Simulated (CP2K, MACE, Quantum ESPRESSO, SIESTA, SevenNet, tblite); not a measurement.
# Counterpoise by hand: twisted Zr2CO2 MXene bilayer, 21.79° (70 atoms), CP2K double zeta, PBE+D3(BJ)

The cell holds 70 atoms (14 C, 28 Zr and 28 O). Recipe: Zr2CO2 MXene (a = 3.31 Å) under Zr2CO2 MXene (a = 3.31 Å), bilayer, commensurate cell of 7 unit cells a layer, twist 21.79 deg; facing planes 2.91 Å apart; 16 Å of vacuum; layers as built, displaced by a Gaussian of 0.01 Å.

Calculated with CP2K 2026.2: PBE+D3(BJ); DZVP-MOLOPT-SR, GTH-PBE potentials, 600 Ry; k-points Γ. All runs use one cell and frozen positions; the face is 66.42 Å².

```
                                              run  free energy (eV)
                                       whole cell        -50406.061
                                 lower part alone        -25202.138
                                 upper part alone        -25202.120
lower part, with the upper part's basis functions        -25202.201
upper part, with the lower part's basis functions        -25202.183
```

**Question.** Find the interaction energy per area with and without counterpoise, and the basis set superposition error of each part.

**Working.**

Uncorrected: -50406.061 − (-25202.138) − (-25202.120) = -1.803 eV, or -27.1 meV/Å².

The added functions change the lower part by -25202.201 − (-25202.138) = -0.063 eV and the upper part by -25202.183 − (-25202.120) = -0.063 eV, both downwards, as a larger basis should.

Counterpoise: -50406.061 − (-25202.201) − (-25202.183) = -1.677 eV, or -25.2 meV/Å².

A plane-wave run of the same three cells (Quantum ESPRESSO, PBE+D3(BJ); plane waves, SSSP efficiency, 60/480 Ry; k-points Γ), whose basis doesn't follow the atoms, gives -1.680 eV, or -25.3 meV/Å². The uncorrected value lies 1.8 meV/Å² from it and the corrected one 0.1, on the other side.

Limits: the two programs also differ in potentials, and the geometry isn't a DFT minimum.

Wall times in the study that this comes from, which may hold more runs than are used here (PBE+D3(BJ), Zr2CO2, k-mesh 1×1×1), on shared hosts:

| program | run | atoms | basis | hardware | runs | wall time |
| --- | --- | --- | --- | --- | --- | --- |
| Quantum ESPRESSO's pw.x | SCF | 70 | – | 4 MPI ranks of Arm Neoverse V2 | 1 | 7.6 min |
| Quantum ESPRESSO's pw.x | SCF | 35 | – | 4 MPI ranks of Arm Neoverse V2 | 2 | 3.5 to 3.6 min each |

[Logs are printed without paths, hosts, clocks, repeated set-up lines and the standing remarks that a program may print on its own settings, such as how far it seeks lower states.]

[Hosts, paths, dates, database ids (printed as entryN), source tags and the programs' standing remarks are cut or masked in the printed files.]

[This study's Quantum ESPRESSO runs used version 7.5.]
